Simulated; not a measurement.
# The potential step between two gates: 1T-BiTeI under 2H-LaI2, AB

Two oppositely charged gates put a neutral stack in a displacement field D. The voltage between them is D/ε₀ times an electrical distance, shorter than the real one because the stack screens.

**Method.** Plane waves with PAW datasets (the program's set soft_2), PBE-D3(BJ); isolated slab, charged sheets 6 Å from the outer atoms behind model barriers, atoms held. Voltages count from the uncharged case.

| run | D/ε₀ (V/nm) | step in an electron's potential, upper less lower gate (eV) |
| --- | --- | --- |
| run 1 | 0.000 | 0.000 |
| run 2 | 0.543 | 0.593 |
| run 3 | 1.086 | 1.183 |
| run 4 | 2.171 | 2.353 |
| run 5 | 4.343 | ? |

**Question.** What value belongs in the row marked “?”, and how far can the other rows tell?

A least-squares line through the 4 rows shown has slope 1.0834 and intercept 0.0030; no row lies more than 0.003 eV off it. The size of the slope, 1.083 nm, is the electrical distance; the sheets are 2.327 nm apart, and screening reaches beyond the outer atoms. At 4.343 it gives 1.0834 × 4.343 + 0.0030 = 4.708 eV, beyond the rows fitted. Rounding and scatter of the rows alone allow about ±0.011 eV there.

The run itself gives 4.657 eV: a miss of −0.051 eV, or 1.1 % of the value. Screening changes with the field.

Caveats: The gates are model sheets, not atoms. Spin-orbit coupling is left out, which changes the bands of elements this heavy.

Measured cost of this study's runs, whether or not they are used above (PBE-D3(BJ), spin-polarised, LaBiTeI3, 6 atoms, cutoff 420 eV), all on 4 threads of Arm Neoverse V1, shared host:

| run | k-mesh | runs | wall time |
| --- | --- | --- | --- |
| cell relaxation | 12×12×1 | 1 | 8.8 min |
| SCF, bands and DOS | 18×18×1 | 3 | 5 to 5.4 min each |
| SCF and bands | 18×18×1 | 2 | 4.9 min each |
